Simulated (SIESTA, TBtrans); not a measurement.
# Transport through benzoquinonedithiolate between adatoms on two Ag(111) faces, 3 x 3 cell

Which level of theory is enough for the transmission of benzoquinonedithiolate between adatoms on two Ag(111) faces, 3 x 3 cell? The current runs along the third cell vector; the first and last atoms are layers of the leads.

Main program and level: SIESTA 5.4.2 and TBtrans 5.4.2; PBE, numerical atomic orbitals (DZP), PseudoDojo norm-conserving files converted to PSML; other levels are named step by step, in the first sound run; inputs show where later runs differ.

## Step 1: The starting structure

The cell holds 86 atoms: 74 Ag, 2 S, 2 H, 6 C and 2 O. Cell: a = 8.803 Å, b = 8.803 Å, c = 31.335 Å, α = 90.0°, β = 90.0°, γ = 60.0°. Regions: left electrode layer, 27 atoms (27 Ag); scattering region, 32 atoms (20 Ag, 2 S, 2 H, 6 C and 2 O); right electrode layer, 27 atoms (27 Ag). The structure's axis is c.

As a file:

```xyz
86
Lattice="8.8035 0.0000 0.0000 4.4017 7.6240 0.0000 0.0000 0.0000 31.3352" Properties=species:S:1:pos:R:3 pbc="T T T"
Ag    0.0000    0.0000    1.1980
Ag    1.4672    2.5413    1.1980
Ag    2.9345    5.0827    1.1980
Ag    2.9345    0.0000    1.1980
Ag    4.4017    2.5413    1.1980
Ag    5.8690    5.0827    1.1980
Ag    5.8690    0.0000    1.1980
Ag    7.3362    2.5413    1.1980
Ag    8.8035    5.0827    1.1980
Ag    1.4672    0.8471    3.5940
Ag    2.9345    3.3885    3.5940
Ag    4.4017    5.9298    3.5940
Ag    4.4017    0.8471    3.5940
Ag    5.8690    3.3885    3.5940
Ag    7.3362    5.9298    3.5940
Ag    7.3362    0.8471    3.5940
Ag    8.8035    3.3885    3.5940
Ag   10.2707    5.9298    3.5940
Ag    2.9345    1.6942    5.9900
Ag    4.4017    4.2356    5.9900
Ag    5.8690    6.7769    5.9900
Ag    5.8690    1.6942    5.9900
Ag    7.3362    4.2356    5.9900
Ag    8.8035    6.7769    5.9900
Ag    8.8035    1.6942    5.9900
Ag   10.2707    4.2356    5.9900
Ag   11.7380    6.7769    5.9900
Ag    4.4017    2.5413    8.1464
S     3.4231    1.9763   10.3089
H     5.7736    3.3334   11.3282
C     3.9982    2.3084   11.9094
C     5.1398    2.9675   12.1282
O     2.1127    1.2197   12.9253
C     3.1681    1.8291   13.0531
C     5.6354    3.2536   13.4901
O     6.6908    3.8630   13.6179
C     3.6637    2.1152   14.4150
C     4.8053    2.7743   14.6338
H     3.0299    1.7493   15.2150
S     5.3804    3.1064   16.2343
Ag    4.4017    2.5413   18.3968
Ag    1.4672    0.8471   20.5532
Ag    2.9345    3.3885   20.5532
Ag    4.4017    5.9298   20.5532
Ag    4.4017    0.8471   20.5532
Ag    5.8690    3.3885   20.5532
Ag    7.3362    5.9298   20.5532
Ag    7.3362    0.8471   20.5532
Ag    8.8035    3.3885   20.5532
Ag   10.2707    5.9298   20.5532
Ag    2.9345    1.6942   22.9492
Ag    4.4017    4.2356   22.9492
Ag    5.8690    6.7769   22.9492
Ag    5.8690    1.6942   22.9492
Ag    7.3362    4.2356   22.9492
Ag    8.8035    6.7769   22.9492
Ag    8.8035    1.6942   22.9492
Ag   10.2707    4.2356   22.9492
Ag   11.7380    6.7769   22.9492
Ag    0.0000    0.0000   25.3452
Ag    1.4672    2.5413   25.3452
Ag    2.9345    5.0827   25.3452
Ag    2.9345    0.0000   25.3452
Ag    4.4017    2.5413   25.3452
Ag    5.8690    5.0827   25.3452
Ag    5.8690    0.0000   25.3452
Ag    7.3362    2.5413   25.3452
Ag    8.8035    5.0827   25.3452
Ag    1.4672    0.8471   27.7412
Ag    2.9345    3.3885   27.7412
Ag    4.4017    5.9298   27.7412
Ag    4.4017    0.8471   27.7412
Ag    5.8690    3.3885   27.7412
Ag    7.3362    5.9298   27.7412
Ag    7.3362    0.8471   27.7412
Ag    8.8035    3.3885   27.7412
Ag   10.2707    5.9298   27.7412
Ag    2.9345    1.6942   30.1372
Ag    4.4017    4.2356   30.1372
Ag    5.8690    6.7769   30.1372
Ag    5.8690    1.6942   30.1372
Ag    7.3362    4.2356   30.1372
Ag    8.8035    6.7769   30.1372
Ag    8.8035    1.6942   30.1372
Ag   10.2707    4.2356   30.1372
Ag   11.7380    6.7769   30.1372
```

## Step 2: Bulk run of the lead

The half-infinite leads enter through self-energies, which come from the Hamiltonian of one bulk principal layer. This run also gives the lead's Fermi level, to which the junction is matched.

ELEC.fdf

```
SystemLabel ELEC
NumberOfAtoms 27
NumberOfSpecies 5
%block ChemicalSpeciesLabel
  1 47 Ag
  2 16 S
  3 1 H
  4 6 C
  5 8 O
%endblock ChemicalSpeciesLabel
LatticeConstant 1.0 Ang
%block LatticeVectors
  8.803479 0.000000 0.000000
  4.401740 7.624037 0.000000
  0.000000 0.000000 7.188011
%endblock LatticeVectors
AtomicCoordinatesFormat Ang
%block AtomicCoordinatesAndAtomicSpecies
  0.000000 0.000000 1.198002 1
  1.467247 2.541346 1.198002 1
  2.934493 5.082691 1.198002 1
  2.934493 0.000000 1.198002 1
  4.401740 2.541346 1.198002 1
  5.868986 5.082691 1.198002 1
  5.868986 0.000000 1.198002 1
  7.336233 2.541346 1.198002 1
  8.803479 5.082691 1.198002 1
  1.467247 0.847115 3.594005 1
  2.934493 3.388461 3.594005 1
  4.401740 5.929806 3.594005 1
  4.401740 0.847115 3.594005 1
  5.868986 3.388461 3.594005 1
  7.336233 5.929806 3.594005 1
  7.336233 0.847115 3.594005 1
  8.803479 3.388461 3.594005 1
  10.270726 5.929806 3.594005 1
  2.934493 1.694230 5.990009 1
  4.401740 4.235576 5.990009 1
  5.868986 6.776922 5.990009 1
  5.868986 1.694230 5.990009 1
  7.336233 4.235576 5.990009 1
  8.803479 6.776922 5.990009 1
  8.803479 1.694230 5.990009 1
  10.270726 4.235576 5.990009 1
  11.737973 6.776922 5.990009 1
%endblock AtomicCoordinatesAndAtomicSpecies
XC.Functional GGA
XC.Authors PBE
PAO.BasisSize DZP
PAO.EnergyShift 0.01 Ry
PAO.SplitNorm 0.15
Mesh.Cutoff 300 Ry
ElectronicTemperature 300 K
Spin non-polarized
MaxSCFIterations 200
SCF.MustConverge true
SCF.DM.Tolerance 0.0001
SCF.H.Tolerance 0.001 eV
SCF.Mixer.Method Pulay
SCF.Mixer.Weight 0.05
SCF.Mixer.History 10
WriteMullikenPop 1
%block kgrid.MonkhorstPack
  4 0 0 0.0
  0 4 0 0.0
  0 0 14 0.0
%endblock kgrid.MonkhorstPack
Diag.ParallelOverK true
TS.HS.Save true
TS.DE.Save true
```

On the command line:

```sh
OMP_NUM_THREADS=1 mpirun -n 8 siesta ELEC.fdf > dzp.lead.out
```

Output:

```text
[set-up: chosen lines alone; mixer, timer, moment and ruler lines and repeats of a warning are left out throughout]
                           *  WELCOME TO SIESTA  *
reinit: Reading from file ELEC.fdf
reinit: System Label: ELEC
Semicore shell(s) with  8 electrons included in the valence for Ag
%block PAO.Basis                 # Define Basis set
# WARNING: This information might be incomplete!
Ag                    5                    # Species label, number of l-shells
 n=4   0   1                         # n, l, Nzeta
   2.481
   1.000
 n=5   0   2                         # n, l, Nzeta
   6.899      5.057
   1.000      1.000
 n=4   1   1                         # n, l, Nzeta
   2.799
   1.000
 n=5   1   1                         # n, l, Nzeta
   6.899
   1.000
 n=4   2   2                         # n, l, Nzeta
   4.369      2.859
   1.000      1.000
S                     2                    # Species label, number of l-shells
 n=3   0   2                         # n, l, Nzeta
   4.449      3.085
   1.000      1.000
 n=3   1   2 P   1                   # n, l, Nzeta, Polarization, NzetaPol
   5.501      3.851
   1.000      1.000
H                     1                    # Species label, number of l-shells
 n=1   0   2 P   1                   # n, l, Nzeta, Polarization, NzetaPol
   5.233      3.529
   1.000      1.000
C                     2                    # Species label, number of l-shells
 n=2   0   2                         # n, l, Nzeta
   4.484      3.048
   1.000      1.000
 n=2   1   2 P   1                   # n, l, Nzeta, Polarization, NzetaPol
   5.436      3.692
   1.000      1.000
O                     2                    # Species label, number of l-shells
 n=2   0   2                         # n, l, Nzeta
   3.532      2.299
   1.000      1.000
 n=2   1   2 P   1                   # n, l, Nzeta, Polarization, NzetaPol
   4.300      2.782
   1.000      1.000
%endblock PAO.Basis
siesta: System type = bulk
initatomlists: Number of atoms, orbitals, and projectors:     27   513   486
redata: Spin configuration                          = none
redata: Mesh Cutoff                                 =   300.0000 Ry
redata: Max. number of SCF Iter                     =      200
Total number of electrons:   513.000000
siesta: k-grid: Number of k-points = 124
Attempting to read DM from file... Failed...
InitMesh: MESH = 80 x 80 x 80 = 512000
InitMesh: Mesh cutoff (required, used) =   300.000   304.307 Ry
[...]
iscf     Eharris(eV)        E_KS(eV)     FreeEng(eV)     dDmax    Ef(eV) dHmax(eV)
   scf:    1  -113490.565876  -113745.618441  -113745.649436  1.348022 -0.297098 13.178174
   scf:    2  -113805.697557  -113776.402149  -113776.429177  0.179112 -0.591926 11.364503
   scf:    3  -113899.575203  -113862.555756  -113862.575995  0.856487 -1.971207  0.553340
   scf:    4  -113860.385914  -113861.917161  -113861.936145  0.086342 -2.135442  0.998145
   scf:    5  -113863.091013  -113862.679631  -113862.700106  0.110017 -2.174027  0.153394
   scf:    6  -113862.673598  -113862.686044  -113862.706697  0.010924 -2.133110  0.087579
   scf:    7  -113862.690195  -113862.688204  -113862.708832  0.001418 -2.135108  0.066568
   scf:    8  -113862.689051  -113862.688632  -113862.709253  0.000418 -2.135389  0.061892
   scf:    9  -113862.692568  -113862.691310  -113862.711845  0.004404 -2.140502  0.002540
mix: Pulay -- inversion failed, > SVD [rank/size] 3 / 8
   scf:   10  -113862.691318  -113862.691314  -113862.711848  0.000055 -2.140696  0.001316
   scf:   11  -113862.691315  -113862.691315  -113862.711849  0.000016 -2.140700  0.001166
   scf:   12  -113862.691316  -113862.691315  -113862.711849  0.000016 -2.140686  0.001101
   scf:   13  -113862.691321  -113862.691318  -113862.711850  0.000111 -2.140726  0.000035
   scf:   14  -113862.691318  -113862.691318  -113862.711850  0.000001 -2.140726  0.000032
SCF Convergence by DM+H criterion
max |DM_out - DM_in|         :     0.0000005813
max |H_out - H_in|      (eV) :     0.0000322495
SCF cycle converged after 14 iterations
[...]
siesta: E_KS(eV) =          -113862.6913
[...]
Max    0.004769    constrained
[...]
siesta: Final energy (eV):
siesta:  Band Struct. =  -16264.603483
siesta:       Kinetic =   38908.232943
siesta:       Hartree =   26826.377170
siesta:         Edftu =       0.000000
siesta:       Eso     =       0.000000
siesta:    Ext. field =       0.000000
siesta:         Exch. =  -16076.765869
siesta:         Corr. =    -930.700429
siesta:     Bulk bias =       0.000000
siesta:   Exch.-corr. =  -17007.466298
siesta:  Ion-electron =  -94591.331993
siesta:       Ion-ion =  -67998.503141
siesta:       Ekinion =       0.000000
siesta: D3 dispersion =       0.000000
siesta:         Total = -113862.691318
siesta:         Fermi =      -2.140726
[...]
WARNING: BASIS_ENTHALPY and BASIS_HARRIS_ENTHALPY files are deprecated. They will be removed in future releases.
[...]
Mulliken Atomic Populations:
Atom #   charge [q] valence [e]  Species
     1    -0.000018   19.000018  Ag
     2    -0.000019   19.000019  Ag
     3    -0.000019   19.000019  Ag
     4    -0.000019   19.000019  Ag
     5     0.000092   18.999908  Ag
     6    -0.000019   19.000019  Ag
     7    -0.000019   19.000019  Ag
     8    -0.000019   19.000019  Ag
     9     0.000123   18.999877  Ag
    10    -0.000256   19.000256  Ag
    11     0.000174   18.999826  Ag
    12    -0.000256   19.000256  Ag
    13     0.000174   18.999826  Ag
    14     0.000174   18.999826  Ag
    15     0.000075   18.999925  Ag
    16    -0.000256   19.000256  Ag
    17     0.000075   18.999925  Ag
    18     0.000075   18.999925  Ag
    19     0.000029   18.999971  Ag
    20     0.000029   18.999971  Ag
    21    -0.000067   19.000067  Ag
    22     0.000029   18.999971  Ag
    23     0.000018   18.999982  Ag
    24     0.000018   18.999982  Ag
    25    -0.000067   19.000067  Ag
    26     0.000018   18.999982  Ag
    27    -0.000067   19.000067  Ag
--------------------
 Total     0.000000
[...]
Job completed
Job completed
```

Elapsed: 1.7 min, on 8 MPI ranks of Intel Xeon at 2.60GHz (Ice Lake), shared host; peak memory 2.2 GiB.

Numbers from this step:

* free energy: -113862.7119 eV
* Fermi energy: -2.141 eV
* orbitals: 513
* largest coupling past the next principal layer: 0 eV

SIESTA lists orbital radii in bohr. The longest on the lead's atoms, 6.90 bohr, is 3.65 Å, so two such orbitals overlap up to 7.30 Å; the nearest atoms of layers two apart are 9.73 Å apart. The projectors of the pseudopotentials let the Hamiltonian reach a little farther than the overlap.

A principal layer may touch only the next one. The stored Hamiltonian has no element past the next layer.

[end of part 1 of 3]

[Logs are printed without paths, hosts, clocks, repeated set-up lines and the standing remarks that a program may print on its own settings, such as how far it seeks lower states.]

[Hosts, paths, dates, database ids (printed as entryN), source tags and the programs' standing remarks are cut or masked in the printed files.]

[The hand estimate by Mott's formula is printed only where it lies within 25 % of the full integral.]
